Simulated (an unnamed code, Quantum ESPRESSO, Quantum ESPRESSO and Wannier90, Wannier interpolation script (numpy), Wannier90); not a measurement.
## 1T TaSe2 monolayer: intrinsic spin Hall effect

How well does 1T TaSe2 monolayer turn a charge current into a spin current?

Calculated with Quantum ESPRESSO and Wannier90; PBE, plane waves, spinors with spin–orbit coupling; Wannier interpolation.

Most raw output is cut from this account.

## (1) The structure

The cell holds 3 atoms: 1 Ta and 2 Se. Cell: a = 3.979 Å, b = 3.979 Å, c = 16.350 Å, α = 90.0°, β = 90.0°, γ = 120.0°. own sheet built from covalent radii, 13 A of vacuum; start for a relaxation. Vacuum lies along c.

 

## (2) Coarse relaxation

The built sheet is only a guess, so atoms and in-plane cell are relaxed first, cheaply: no spin–orbit coupling and a coarse mesh. The height of the cell is held.

The input, input.yaml:

```yaml
crystal:
  lattice:
    - [3.9788, 0.0, 0.0]
    - [-1.9894, 3.445742, 0.0]
    - [0.0, 0.0, 16.35]
  atoms:
    - { symbol: Ta, position: [0.0, 0.0, 0.5] }
    - { symbol: Se, position: [0.33333333, 0.66666667, 0.60234399] }
    - { symbol: Se, position: [0.66666667, 0.33333333, 0.39765601] }
kpoints:
  mp_grid: { grid: [5, 5, 1] }
scf:
  occupations: { method: fermi_dirac, width: 0.05 }
  max_iter: 100
  lower_state_search: "off"
hamiltonian:
  xc: pbe
  pseudopotentials: { kind: paw, paw: { folder: soft_1 } }
relax:
  adjacent_minimum: "off"
  f_tol: 0.05
  max_steps: 40
  cell: { fix: [c, alpha, beta] }
```

The run is started by

```bash
$ dft run input.yaml --threads 4 --pin off --max-ram 10240MiB --backend cpu --events-out ev --progress --plain --runs-dir out
```

It took 3.2 s on 4 threads of Arm Neoverse V2, shared host; peak memory 0.49 GiB.

The steps of the relaxation:

| step | energy less that of the first step (eV) | largest force component (eV/Å) | pressure (GPa) | volume (Å³) |
| --- | --- | --- | --- | --- |
| 1 | 0.0000 | 1.9936 | -6.03 | 224.16 |
| 2 | -0.8159 | 0.0143 | -2.62 | 212.34 |
| 3 | -1.2108 | 0.4311 | -0.71 | 191.69 |
| 4 | -1.3359 | 0.1708 | -0.01 | 171.99 |
| 5 | -1.3448 | 0.0173 | 0.01 | 175.31 |
| 6* | -1.3435 | 0.0165 | 0.01 | 175.31 |

Relaxation steps marked * repeat the geometry before them on a plane-wave basis chosen anew for their cell, so energy and pressure can jump there.

Forces are held to the 12 operations that the run works with; a distortion that breaks them can't arise in this run.

| cell as run | before | after | change |
| --- | --- | --- | --- |
| a (Å) | 3.979 | 3.519 | -11.6 % |
| b (Å) | 3.979 | 3.519 | -11.6 % |

The atoms that moved most (Å, along periodic axes as changes of fractional coordinates times the final cell, across vacuum about the mean position):

| atom | dx | dy | dz | length |
| --- | --- | --- | --- | --- |
| Se3 | 0.000 | 0.000 | 0.034 | 0.034 |
| Se2 | 0.000 | 0.000 | -0.034 | 0.034 |

Final coordinates:

```
Ta Se
1.0
     3.51866    0.00000    0.00000
    -1.75933    3.04725    0.00000
     0.00000    0.00000   16.35000
Ta Se
1 2
Direct
  0.00000 0.00000 0.50000
  0.33333 0.66667 0.60029
  0.66667 0.33333 0.39971
```

## (3) Relaxation

A finer mesh and a tighter force limit finish the relaxation; a new start also renews the basis for the changed cell.

input.yaml, the sections that differ from step 2:

```yaml
crystal:
  lattice:
    - [3.5186647294, 0.0, 0.0]
    - [-1.7593323647, 3.0472530431, 0.0]
    - [0.0, 0.0, 16.35]
  atoms:
    - { symbol: Ta, position: [0.0, 0.0, 0.5] }
    - { symbol: Se, position: [0.3333333333, 0.6666666667, 0.6002850619] }
    - { symbol: Se, position: [0.6666666667, 0.3333333333, 0.3997149381] }
kpoints:
  mp_grid: { grid: [8, 8, 1] }
relax:
  adjacent_minimum: "off"
  f_tol: 0.01
  max_steps: 60
  cell: { fix: [c, alpha, beta] }
# scf, hamiltonian: as in step 2
```

Elapsed: 2.5 s, on 4 threads; peak memory 0.47 GiB; 8.7 s of CPU time.

Step by step:

| step | energy less that of the first step (eV) | largest force component (eV/Å) | pressure (GPa) | volume (Å³) |
| --- | --- | --- | --- | --- |
| 1 | 0.0000 | 0.0823 | 0.00 | 175.31 |
| 2 | 0.0010 | 0.1702 | -0.25 | 172.87 |
| 3 | -0.0016 | 0.0066 | -0.03 | 174.00 |
| 4* | -0.0016 | 0.0065 | -0.03 | 174.00 |

Relaxation steps marked * repeat the geometry before them on a plane-wave basis chosen anew for their cell, so energy and pressure can jump there. Relaxation step 2 was tried and not accepted.

Forces are held to the 12 operations that the run works with; a distortion that breaks them can't arise in this run.

| cell as run | before | after | change |
| --- | --- | --- | --- |
| a (Å) | 3.519 | 3.506 | -0.4 % |
| b (Å) | 3.519 | 3.506 | -0.4 % |

The atoms that moved most (Å, along periodic axes as changes of fractional coordinates times the final cell, across vacuum about the mean position):

| atom | dx | dy | dz | length |
| --- | --- | --- | --- | --- |
| Se3 | 0.000 | 0.000 | -0.013 | 0.013 |
| Se2 | 0.000 | 0.000 | 0.013 | 0.013 |

The relaxed structure:

```
Ta Se
1.0
     3.50554    0.00000    0.00000
    -1.75277    3.03589    0.00000
     0.00000    0.00000   16.35000
Ta Se
1 2
Direct
  0.00000 0.00000 0.50000
  0.33333 0.66667 0.60105
  0.66667 0.33333 0.39895
```

The relaxations use PAW potentials, the runs below norm-conserving ones.

## (4) The state with spin–orbit coupling

A spin Hall current needs spin–orbit coupling here, so the states are spinors from the start. The run fixes the density and the energy scale for the windows of the Wannier step.

The input, scf.in:

```
&control
  calculation = 'scf', prefix = 'w', outdir = './tmp', pseudo_dir = './pseudo'
/
&system
  ibrav = 0, nat = 3, ntyp = 2
  ecutwfc = 73
  occupations = 'smearing', smearing = 'fd', degauss = 0.003675
  nbnd = 59
  noncolin = .true., lspinorb = .true.
/
&electrons
  conv_thr = 1e-09, mixing_beta = 0.4, mixing_mode = 'plain', electron_maxstep = 100
/
CELL_PARAMETERS angstrom
 3.50554308 0.00000000 -0.00000000
 -1.75277154 3.03588936 -0.00000000
 -0.00000000 -0.00000000 16.35000000
ATOMIC_SPECIES
 Ta 1.0 Ta.upf
 Se 1.0 Se.upf
ATOMIC_POSITIONS crystal
 Ta -0.00000000 0.00000000 0.50000000
 Se 0.33333333 0.66666667 0.60105456
 Se 0.66666667 0.33333333 0.39894544
K_POINTS automatic
 7 7 1 0 0 0
```

The run is started by

```bash
$ OMP_NUM_THREADS=1 mpirun -n 4 pw.x -nk 4 -in scf.in > scf.out
```

Read from the output:

| Item | Value |
| --- | --- |
| Fermi energy | 1.741 eV |

The run, held to time reversal, converged; its Fermi energy lies at 1.74 eV on this program's zero.

## (5) States along a path

A path that lies mostly off the mesh serves as the test of the interpolation.

The input, bands.in:

```
&control
  calculation = 'bands', prefix = 'w', outdir = './tmp', pseudo_dir = './pseudo', verbosity = 'low'
/
&system
  ibrav = 0, nat = 3, ntyp = 2
  ecutwfc = 73
  occupations = 'smearing', smearing = 'fd', degauss = 0.003675
  nbnd = 59
  noncolin = .true., lspinorb = .true.
/
&electrons
  conv_thr = 1e-09, mixing_beta = 0.4, mixing_mode = 'plain', electron_maxstep = 100, diago_full_acc = .true.
/
CELL_PARAMETERS angstrom
 3.50554308 0.00000000 -0.00000000
 -1.75277154 3.03588936 -0.00000000
 -0.00000000 -0.00000000 16.35000000
ATOMIC_SPECIES
 Ta 1.0 Ta.upf
 Se 1.0 Se.upf
ATOMIC_POSITIONS crystal
 Ta -0.00000000 0.00000000 0.50000000
 Se 0.33333333 0.66666667 0.60105456
 Se 0.66666667 0.33333333 0.39894544
K_POINTS crystal_b
4
 0.00000000 0.00000000 0.00000000 10
 0.50000000 -0.00000000 -0.00000000 10
 0.33333333 0.33333333 -0.00000000 10
 0.00000000 0.00000000 0.00000000 10
```

The run is started by

```bash
$ OMP_NUM_THREADS=1 mpirun -n 4 pw.x -nk 4 -in bands.in > bands.out
```

## (6) Non-self-consistent run

This interface needs every point of a uniform mesh, without symmetry, and many empty states for the outer window.

The input, nscf.in:

```
&control
  calculation = 'nscf', prefix = 'w', outdir = './tmp', pseudo_dir = './pseudo', verbosity = 'low'
/
&system
  ibrav = 0, nat = 3, ntyp = 2
  ecutwfc = 73
  occupations = 'smearing', smearing = 'fd', degauss = 0.003675
  nbnd = 122
  noncolin = .true., lspinorb = .true.
  nosym = .true., noinv = .true.
/
&electrons
  conv_thr = 1e-09, mixing_beta = 0.4, mixing_mode = 'plain', electron_maxstep = 100, diago_full_acc = .true.
/
CELL_PARAMETERS angstrom
 3.50554308 0.00000000 -0.00000000
 -1.75277154 3.03588936 -0.00000000
 -0.00000000 -0.00000000 16.35000000
ATOMIC_SPECIES
 Ta 1.0 Ta.upf
 Se 1.0 Se.upf
ATOMIC_POSITIONS crystal
 Ta -0.00000000 0.00000000 0.50000000
 Se 0.33333333 0.66666667 0.60105456
 Se 0.66666667 0.33333333 0.39894544
K_POINTS crystal
25
 0.0000000000 0.0000000000 0.0000000000 0.04000000
 0.0000000000 0.2000000000 0.0000000000 0.04000000
 0.0000000000 0.4000000000 0.0000000000 0.04000000
 ... (the rest of the uniform mesh)
```

The run is started by

```bash
$ OMP_NUM_THREADS=1 mpirun -n 4 pw.x -nk 4 -in nscf.in > nscf.out
```

## (7) The interface to Wannier90

Overlaps between neighbouring points give spreads and the position operator; the spin matrices serve the spin current.

The input, pw2wan.in:

```
&inputpp
  outdir = './tmp', prefix = 'w', seedname = 'w'
  write_mmn = .true., write_amn = .true., write_spn = .true., spn_formatted = .true.
/
```

The run is started by

```bash
$ OMP_NUM_THREADS=1 mpirun -n 4 pw2wannier90.x -in pw2wan.in > pw2wannier90.out
```

## (8) Wannier90

The subspace is chosen for smoothness across the zone with the frozen states kept; with no localisation steps the functions are the projections of the trial orbitals on that subspace.

The input, w.win:

```
num_wann = 28
num_bands = 94
exclude_bands = 1-28
dis_win_max = 21.95
dis_froz_max = 4.74
dis_num_iter = 100
dis_conv_tol = 1e-7
dis_mix_ratio = 0.8
num_iter = 0
conv_tol = 1e-6
conv_window = 4
num_print_cycles = 50
guiding_centres = true
spinors = true
spn_formatted = true
write_u_matrices = true
begin projections
f=-0.000000,0.000000,0.500000:s;d
f=0.333333,0.666667,0.601055:s;p
f=0.666667,0.333333,0.398945:s;p
end projections
begin unit_cell_cart
ang
 3.50554308 0.00000000 -0.00000000
 -1.75277154 3.03588936 -0.00000000
 -0.00000000 -0.00000000 16.35000000
end unit_cell_cart
begin atoms_frac
Ta -0.00000000 0.00000000 0.50000000
Se 0.33333333 0.66666667 0.60105456
Se 0.66666667 0.33333333 0.39894544
end atoms_frac
mp_grid = 5 5 1
begin kpoints
 0.0000000000 0.0000000000 0.0000000000
 0.0000000000 0.2000000000 0.0000000000
 0.0000000000 0.4000000000 0.0000000000
 ... (the rest of the uniform mesh)
end kpoints
```

The run is started by

```bash
$ OMP_NUM_THREADS=1 mpirun -n 4 wannier90.x w > wannier90.out
```

This step gave:

```yaml
gauge_invariant_spread: 39.35 Å²
diagonal_spread: 0.05633 Å²
off_diagonal_spread: 10.82 Å²
total_spread: 50.23 Å²
```

## (9) Check of the interpolation

Before any sum the model is held against the path.

The input, w.win:

```
(the same file with)
geninterp = true
```

The run is started by

```bash
$ OMP_NUM_THREADS=1 postw90.x w > geninterp.out
```

Wannier model against the run's bands. The electronic bands at the labelled points (eV, zero at the Fermi level; # counts the bands kept):

| point | #9 | #10 | #11 | #12 | #13 | #14 | #15 | #16 |
| --- | --- | --- | --- | --- | --- | --- | --- | --- |
| Γ | -0.37 | -0.37 | -0.05 | -0.05 | -0.01 | -0.01 | 0.16 | 0.16 |
| halfway | -2.08 | -2.08 | -1.52 | -1.52 | -0.53 | -0.53 | 1.38 | 1.38 |
| M | -2.58 | -2.58 | -1.50 | -1.50 | -1.06 | -1.06 | 1.95 | 1.95 |
| halfway | -3.29 | -3.29 | -2.67 | -2.67 | 0.11 | 0.11 | 1.84 | 1.84 |
| K | -3.41 | -3.41 | -3.38 | -3.38 | 1.29 | 1.29 | 1.33 | 1.33 |
| halfway | -2.87 | -2.87 | -1.83 | -1.83 | 0.21 | 0.21 | 0.73 | 0.73 |
| Γ | -0.37 | -0.37 | -0.05 | -0.05 | -0.01 | -0.01 | 0.16 | 0.16 |

The same for DFT:

| point | #9 | #10 | #11 | #12 | #13 | #14 | #15 | #16 |
| --- | --- | --- | --- | --- | --- | --- | --- | --- |
| Γ | -0.37 | -0.37 | -0.05 | -0.05 | -0.01 | -0.01 | 0.16 | 0.16 |
| M | -2.71 | -2.71 | -1.54 | -1.54 | -1.07 | -1.07 | 2.04 | 2.04 |
| K | -3.34 | -3.34 | -3.33 | -3.33 | 1.21 | 1.21 | 1.29 | 1.29 |
| Γ | -0.37 | -0.37 | -0.05 | -0.05 | -0.01 | -0.01 | 0.16 | 0.16 |

This step gave:

```
miss along the path near the Fermi energy, r.m.s.  : 0.028 eV
miss along the path near the Fermi energy, largest : 0.0776 eV
```

## (10) Interpolation on dense meshes

Now the model is summed over the zone. Several meshes show the convergence; the finer ones use the symmetry of the state to skip equivalent points.

A script takes Wannier90's subspace and gauge as they are, with no iterations of its own, and reads the exact spin matrices. Pairs of states closer than 0.02 eV are damped in the spin and orbital sums (the key broadening serves the optics alone). Meshes are rounded to multiples of the Wannier mesh, and the results are averaged over the point group, which imposes its zeros and equalities. The cell holds 16.4 Å along the normal, vacuum included. Logs give S/cm of that cell; tables and results give the sheet's conductance, and components with a current or field along the normal have no meaning.

The input, berry.in:

```
seed = w
model = wannier90
reduce_mesh = true
fermi_energy = 1.74083
temperature = 100
threads = 4
electrons = 17
meshes = 55 55 1  115 115 1  170 170 1
outer_window = -13.04 21.95
frozen_window = -13.04 4.74
broadening = 0.2
```

The run is started by

```bash
$ python berry.py berry.in
```

Elapsed: 4 s, on 4 threads; peak memory 0.19 GiB; 12 s of CPU time.

Counting electrons on the dense mesh moves the Fermi energy by -24 meV from the typed one; the mesh and smearing of the self-consistent run and the miss of the model all enter. All sums of the script use the moved value.

The model follows the run's bands within 1.5 eV of the Fermi energy to 28 meV r.m.s. and 78 meV at worst, inside the 50 and 400 meV that were set as limits.

On the meshes from coarse to fine the spin Hall component z:xy at 100 K reads -0.620, -0.778 and -0.727 (hbar/e) e²/h. The last step changes it by about 7 %.

T = 100 K, mesh [170, 170, 1]. Spin Hall conductivity, z:xy against shift of the Fermi energy, zero at the neutral filling:

shift of the Fermi energy (eV), spin Hall conductivity, z:xy ((hbar/e) e²/h) and a bar from the least value:
```
    -1.50      0.124 ############################
    -1.35      0.180 ##############################
    -1.20      0.189 ##############################
    -1.05      0.194 ##############################
    -0.95      0.128 ############################
    -0.80      0.097 ###########################
    -0.65      0.070 ##########################
    -0.50     -0.010 #######################
    -0.35     -0.200 #################
    -0.20     -0.378 ###########
    -0.05     -0.598 ####
     0.00     -0.727 
     0.05     -0.562 #####
     0.20     -0.639 ###
     0.35     -0.389 ###########
     0.50     -0.373 ############
     0.65     -0.409 ##########
     0.80     -0.415 ##########
     0.95     -0.525 #######
     1.05     -0.560 #####
     1.20     -0.482 ########
     1.35      0.133 ############################
     1.50     -0.249 ################
```

The orbital current is built from atom-centred L of all projected shells; its size, and at times its sign, hang on that choice and on the model.

T = 100 K, mesh [170, 170, 1]. Orbital Hall conductivity, z:xy against shift of the Fermi energy, zero at the neutral filling:

shift of the Fermi energy (eV), orbital Hall conductivity, z:xy ((hbar/e) e²/h) and a bar from the least value:
```
    -1.50       1.57 ##############################
    -1.40       0.04 #####################
    -1.30      -0.71 #################
    -1.20      -1.10 ###############
    -1.10      -1.33 ##############
    -1.00      -1.01 ###############
    -0.90      -0.37 ###################
    -0.80      -0.04 #####################
    -0.65       0.16 ######################
    -0.55       0.17 ######################
    -0.45       0.12 ######################
    -0.35       0.03 #####################
    -0.25      -0.04 #####################
    -0.15      -0.09 #####################
    -0.05      -0.13 ####################
     0.00      -0.12 ####################
     0.05      -0.16 ####################
     0.15       0.50 ########################
     0.25       0.01 #####################
     0.35      -0.66 #################
     0.45      -1.33 ##############
     0.55      -2.02 ##########
     0.65      -2.78 #####
     0.80      -3.65 
     0.90      -3.72 
     1.00      -3.58 #
     1.10      -3.31 ##
     1.20      -2.99 ####
     1.30      -3.07 ####
     1.40      -1.70 ###########
     1.50      -0.94 ################
```

## (11) By hand

The log gives -172.2 (ħ/e) × S/cm for a cell 16.35 Å high. A sheet's conductance is that value times the height: -172.2 S/cm × 16.35×10⁻⁸ cm = -2.815×10⁻⁵ S. One quantum is e²/h = 3.874×10⁻⁵ S, so the sheet carries -0.727 (ħ/e) × e²/h, whatever the vacuum.

## (12) What came out

| Quantity | Value |
| --- | --- |
| spin Hall conductivity z:xy (spin:current,field) at 100 K | -0.727 (hbar/e) e²/h |
| orbital Hall conductivity z:xy at 100 K, atom-centred L of all projected shells | -0.123 (hbar/e) e²/h |
| Wannier functions | 28, miss along the path 28 meV r.m.s. near the Fermi energy |

**Reading.** The spin Hall conductivity z:xy is -0.727 (hbar/e) e²/h. Within ±1.0 eV this spin Hall component is largest in size, about -0.73, with the Fermi energy shifted by 0.00 eV, and it changes sign in that range; away from zero shift the mesh wasn't checked. Only the intrinsic part is computed; wherever there are carriers, scattering adds side-jump and skew parts of either sign.

[Logs and program files are shortened in this print: banners, set-up blocks, solver, clock and traceback lines can be left out without a mark of their own.]

[Logs are printed without paths, hosts, clocks, repeated set-up lines and the standing remarks that a program may print on its own settings, such as how far it seeks lower states.]

[Hosts, paths, dates, database ids (printed as entryN), source tags and the programs' standing remarks are cut or masked in the printed files.]

[Where a cell is said to come from a database of computed structures, the database is the Materials Project.]

[Lattice constants of own cells that a recipe calls measured were typed without a cited source.]

[This study's Quantum ESPRESSO runs used version 7.5.]
